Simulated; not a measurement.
# Calculated records

```
! title: CsY3: relaxing a made-up structure
! method: DFT, PBEsol, plane-wave PAW, files of the set soft_1, scalar-relativistic, no spin, cell and ions relaxed at zero pressure; PAW set soft_1 (and 1 further level or step)
! program: unnamed code
! settings of one run: cutoff 420 eV, 4×4×4 k-mesh, Fermi-Dirac occupations, smearing width 0.05 eV, PAW set soft 1
! cost: 2 runs, 14 s in all on 4 threads of AMD EPYC 9B45 (Zen 5), shared host (the runs of this entry)
! notes: Bands cross the Fermi level, so it is a metal or semimetal at this level. Spin-orbit coupling is left out, which can matter for elements this heavy.
! space group, relaxed: P6_3/mmc
! conventional cell: a = 7.578, b = 7.578, c = 5.819 Å; α = 90.0°, β = 90.0°, γ = 120.0°
! volume per atom: 36.18 Å³ (guess 47.25)
CELL_PARAMETERS angstrom
7.57825 0.00000 0.00000
-3.78912 6.56296 0.00000
0.00000 0.00000 5.81903
ATOMIC_POSITIONS crystal
Cs 0.33333 0.66667 0.75000
Cs 0.66667 0.33333 0.25000
Y 0.15465 0.30930 0.25000
Y 0.15465 0.84535 0.25000
Y 0.69070 0.84535 0.25000
Y 0.84535 0.69070 0.75000
Y 0.84535 0.15465 0.75000
Y 0.30930 0.15465 0.75000
```

[Logs are printed without paths, hosts, clocks, repeated set-up lines and the standing remarks that a program may print on its own settings, such as how far it seeks lower states.]

[Hosts, paths, dates, database ids (printed as entryN), source tags and the programs' standing remarks are cut or masked in the printed files.]
